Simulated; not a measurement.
## Changed inputs in constrained RPA: SrMoO3 (Pm-3m)

Aim: hold the target of a cRPA run on SrMoO3 (Pm-3m) and move one thing at a time.

Calculated with an electronic-structure code; constrained RPA on LDA, plane waves, PAW.

Most raw output is cut from this account.

## Step 1: Set-up

Symmetry: Pm-3m, No. 221, cubic system. Conventional cell: a = 3.976 Å, b = 3.976 Å, c = 3.976 Å, α = 90.00°, β = 90.00°, γ = 90.00°. Sr has 12 O at 2.81 Å nearest. Nearest to Mo lie 6 O at 1.99 Å. Nearest to O lie 2 Mo at 1.99 Å and 4 Sr at 2.81 Å. Farther neighbours and most contacts between anions are not listed.

 The program's search for lower electronic states was switched off, so nothing shows that the state found is the lowest. The default PAW set here is soft_2. Its files were made with PBE.

## Step 2: Base: Mo t2g, bands v1 to c2, 6×6×6 mesh, medium accuracy

Constrained RPA screens the interaction with every transition except those inside the target bands, which a later many-body model would treat itself.

Contents of input.yaml:

```yaml
crystal:
  lattice:
    - [0.0, -3.976, 0.0]
    - [0.0, 0.0, 3.976]
    - [-3.976, 0.0, 0.0]
  atoms:
    - { symbol: Sr, position: [0.0, 0.0, 0.0] }
    - { symbol: Mo, position: [0.5, 0.5, 0.5] }
    - { symbol: O, position: [0.5, 0.5, 0.0] }
    - { symbol: O, position: [0.5, 0.0, 0.5] }
    - { symbol: O, position: [0.0, 0.5, 0.5] }
kpoints:
  mp_grid: { grid: [6, 6, 6] }
hamiltonian:
  xc: lda
scf:
  occupations: { method: gaussian, width: 0.08 }
  n_extra_bands: 19
  max_iter: 150
  lower_state_search: "off"
output:
  crpa:
    kmesh: [6, 6, 6]
    target_bands: [v1, c2]
    projections: [{ species: Mo, l: d, shell: 4, orbitals: [dxz, dyz, dxy] }]
  local_orbitals:
    kmesh: [6, 6, 6]
    orbitals: [{ species: Mo, l: d, shell: 4, orbitals: [dxz, dyz, dxy] }]
    window: { bands: [v1, c2] }
    seedname: lo
```

Started as:

```sh
dft run input.yaml --threads 16 --pin off --max-ram 27648MiB --backend cpu --events-out ev --progress --plain --runs-dir out
```

Wall time 67 s (16 threads of Arm Neoverse N1, shared host); peak memory 0.99 GiB; 15 min of CPU time.

This step gave:

```
U                                                 : 3.008 eV
U prime (inter-orbital)                           : 2.404 eV
J                                                 : 0.2897 eV
bare V                                            : 11.55 eV
bare J                                            : 0.4033 eV
stated bound on U                                 : 0.003608 eV
U over bare V                                     : 0.2604
electrons in the window                           : 2.000
head of the constrained inverse dielectric matrix : 0.2069
least eigenvalue of the projection's overlap      : 0.5937
target functions                                  : 3
bands in the sums                                 : 46
r.m.s. miss of the model bands                    : 0.003815 eV
width of the target bands                         : 3.775 eV
weight of the projected orbitals in the window    : 0.7203
```

On the Mo t2g shell, screening brings the on-site interaction from 11.6 eV down to U = 3.01 eV.

## Step 3: Changed: 4×4×4 mesh

input.yaml, the sections that differ from step 2:

```yaml
output:
  crpa:
    kmesh: [4, 4, 4]
    target_bands: [v1, c2]
    projections: [{ species: Mo, l: d, shell: 4, orbitals: [dxz, dyz, dxy] }]
# crystal, kpoints, hamiltonian, scf: as in step 2
```

It took 14 s on 16 threads; peak memory 0.79 GiB; 2.9 min of CPU time.

Numbers from this step:

```
U                                                 : 2.979 eV
U prime (inter-orbital)                           : 2.372 eV
J                                                 : 0.2910 eV
bare V                                            : 11.62 eV
bare J                                            : 0.4053 eV
stated bound on U                                 : 0.003562 eV
U over bare V                                     : 0.2563
electrons in the window                           : 2.000
head of the constrained inverse dielectric matrix : 0.1934
least eigenvalue of the projection's overlap      : 0.5937
target functions                                  : 3
bands in the sums                                 : 46
width of the target bands                         : 3.775 eV
weight of the projected orbitals in the window    : 0.7203
```

On the Mo t2g shell, screening brings the on-site interaction from 11.6 eV down to U = 2.98 eV.

## Step 4: Changed: 8×8×8 mesh

input.yaml, as its differences from that of step 3:

```diff
@@ -22,3 +22,3 @@
   crpa:
-    kmesh: [4, 4, 4]
+    kmesh: [8, 8, 8]
     target_bands: [v1, c2]
```

Elapsed: 4.6 min, on 16 threads; peak memory 1.4 GiB.

This step gave:

| Property | Result |
| --- | --- |
| U | 3.014 eV |
| U prime (inter-orbital) | 2.410 eV |
| J | 0.2897 eV |
| bare V | 11.54 eV |
| bare J | 0.4031 eV |
| stated bound on U | 0.003621 eV |
| U over bare V | 0.2611 |
| electrons in the window | 2.000 |
| head of the constrained inverse dielectric matrix | 0.2084 |
| least eigenvalue of the projection's overlap | 0.5937 |
| target functions | 3 |
| bands in the sums | 46 |
| width of the target bands | 3.775 eV |
| weight of the projected orbitals in the window | 0.7203 |

On the Mo t2g shell, screening brings the on-site interaction from 11.5 eV down to U = 3.01 eV.

## Step 5: Changed: sums over states on smooth products

input.yaml, as its differences from that of step 4:

```diff
@@ -22,4 +22,8 @@
   crpa:
-    kmesh: [8, 8, 8]
+    kmesh: [6, 6, 6]
     target_bands: [v1, c2]
     projections: [{ species: Mo, l: d, shell: 4, orbitals: [dxz, dyz, dxy] }]
+    accuracy: sum_over_states
+    pair_densities: pseudo
+    n_empty_bands: 42
+    ecut_chi: 136
```

It took 13 s on 16 threads; peak memory 0.76 GiB; 2.5 min of CPU time.

This variant gives U = 3.12 eV against 3.01 eV. It is a finite sum over empty states with no bound on its error and stays out of the table below.

## Step 6: Changed: accuracy low

input.yaml, as its differences from that of step 5:

```diff
@@ -25,5 +25,2 @@
     projections: [{ species: Mo, l: d, shell: 4, orbitals: [dxz, dyz, dxy] }]
-    accuracy: sum_over_states
-    pair_densities: pseudo
-    n_empty_bands: 42
-    ecut_chi: 136
+    accuracy: low
```

It took 35 s on 16 threads; peak memory 0.94 GiB; 7.6 min of CPU time.

This step gave:

```yaml
u: 2.999 eV
u_prime_inter_orbital: 2.396 eV
j: 0.2887 eV
bare_v: 11.55 eV
bare_j: 0.4033 eV
stated_bound_on_u: 0.04676 eV
u_over_bare_v: 0.2595
electrons_in_the_window: 2.000
head_of_the_constrained_inverse_dielectric_matrix: 0.2068
least_eigenvalue_of_the_projection_s_overlap: 0.5937
target_functions: 3
bands_in_the_sums: 46
width_of_the_target_bands: 3.775 eV
weight_of_the_projected_orbitals_in_the_window: 0.7203
```

On the Mo t2g shell, screening brings the on-site interaction from 11.6 eV down to U = 3.00 eV.

## Step 7: Changed: one k-point

input.yaml, as its differences from that of step 6:

```diff
@@ -22,5 +22,4 @@
   crpa:
-    kmesh: [6, 6, 6]
+    kmesh: [1, 1, 1]
     target_bands: [v1, c2]
     projections: [{ species: Mo, l: d, shell: 4, orbitals: [dxz, dyz, dxy] }]
-    accuracy: low
```

The job ended after 1.9 s (16 threads; peak memory 0.49 GiB; 13 s of CPU time).

The run ended normally, though the input holds a fault or crude settings.

The fault put into this input: one k-point. It printed U = 2.72 eV, which is no property of the model meant.

## Step 8: Changed: potentials

input.yaml, as its differences from that of step 7:

```diff
@@ -15,2 +15,3 @@
   xc: lda
+  pseudopotentials: { kind: paw, source: dft }
 scf:
@@ -22,3 +23,3 @@
   crpa:
-    kmesh: [1, 1, 1]
+    kmesh: [6, 6, 6]
     target_bands: [v1, c2]
```

The job ended after 3.6 min (16 threads; peak memory 2 GiB; 50 min of CPU time).

Numbers from this step:

| Item | Value |
| --- | --- |
| U | 3.006 eV |
| U prime (inter-orbital) | 2.404 eV |
| J | 0.2890 eV |
| bare V | 11.55 eV |
| bare J | 0.4031 eV |
| stated bound on U | 0.003684 eV |
| U over bare V | 0.2602 |
| electrons in the window | 2.000 |
| head of the constrained inverse dielectric matrix | 0.2069 |
| least eigenvalue of the projection's overlap | 0.5948 |
| target functions | 3 |
| bands in the sums | 46 |
| width of the target bands | 3.786 eV |
| weight of the projected orbitals in the window | 0.7203 |

On the Mo t2g shell, screening brings the on-site interaction from 11.6 eV down to U = 3.01 eV.

## Step 9: Changed: potentials

This step: constrained RPA on LDA, plane waves, norm-conserving pseudopotentials.

input.yaml, as its differences from that of step 8:

```diff
@@ -15,3 +15,3 @@
   xc: lda
-  pseudopotentials: { kind: paw, source: dft }
+  pseudopotentials: { kind: nc }
 scf:
```

Wall time 5.1 min (16 threads); peak memory 2.3 GiB.

This step gave:

```
U                                                 : 3.018 eV
U prime (inter-orbital)                           : 2.415 eV
J                                                 : 0.2893 eV
bare V                                            : 11.57 eV
bare J                                            : 0.4035 eV
stated bound on U                                 : 0.004475 eV
U over bare V                                     : 0.2609
electrons in the window                           : 2.000
head of the constrained inverse dielectric matrix : 0.2078
least eigenvalue of the projection's overlap      : 0.5955
target functions                                  : 3
bands in the sums                                 : 46
width of the target bands                         : 3.777 eV
weight of the projected orbitals in the window    : 0.7206
```

On the Mo t2g shell, screening brings the on-site interaction from 11.6 eV down to U = 3.02 eV.

## Step 10: Side by side

Times are wall times on 16 threads of Arm Neoverse N1, shared host, good to a factor of about two.

| run | bare V (eV) | U (eV) | J (eV) | bound on U (eV) | width (eV) | time |
| --- | --- | --- | --- | --- | --- | --- |
| target window | 11.55 | 3.008 | 0.290 | 0.0036 | 3.77 | 67 s |
| 4×4×4 mesh | 11.62 | 2.979 | 0.291 | 0.0036 | 3.77 | 14 s |
| 8×8×8 mesh | 11.54 | 3.014 | 0.290 | 0.0036 | 3.77 | 4.6 min |
| accuracy low | 11.55 | 2.999 | 0.289 | 0.0468 | 3.77 | 35 s |
| potentials | 11.55 | 3.006 | 0.289 | 0.0037 | 3.79 | 3.6 min |
| potentials | 11.57 | 3.018 | 0.289 | 0.0045 | 3.78 | 5.1 min |

## Step 11: Outcome

```json
{
 "target window": "U 3.01 eV, J 0.29 eV",
 "4×4×4 mesh": "U 2.98 eV, J 0.29 eV",
 "8×8×8 mesh": "U 3.01 eV, J 0.29 eV",
 "accuracy low": "U 3.00 eV, J 0.29 eV",
 "potentials": "U 3.02 eV, J 0.29 eV"
}
```

4×4×4 mesh moves U by −0.03 eV at 0.21 times the time. 8×8×8 mesh moves U by +0.01 eV (within the solver's bounds, for the mean over orbitals) at 4.1 times the time. Accuracy low moves U by −0.01 eV (within the solver's bounds, for the mean over orbitals). Potentials moves U by −0.002 eV (within the solver's bounds, for the mean over orbitals) at 3.2 times the time. Potentials moves U by +0.01 eV at 4.6 times the time. The printed bound covers the solver alone, not the mesh. The parent state is non-magnetic and the interaction static (zero frequency); U depends on the window and the orbitals, so it belongs to this model alone.

[Paths, hosts, dates, memory and timing lines, banners, echoed tables and standing remarks are left out of the program output.]

[Logs are printed without paths, hosts, clocks, repeated set-up lines and the standing remarks that a program may print on its own settings, such as how far it seeks lower states.]

[Runs of the session that timed out or met a known fault of the program may be left out.]

[Hosts, paths, dates, database ids (printed as entryN), source tags and the programs' standing remarks are cut or masked in the printed files.]
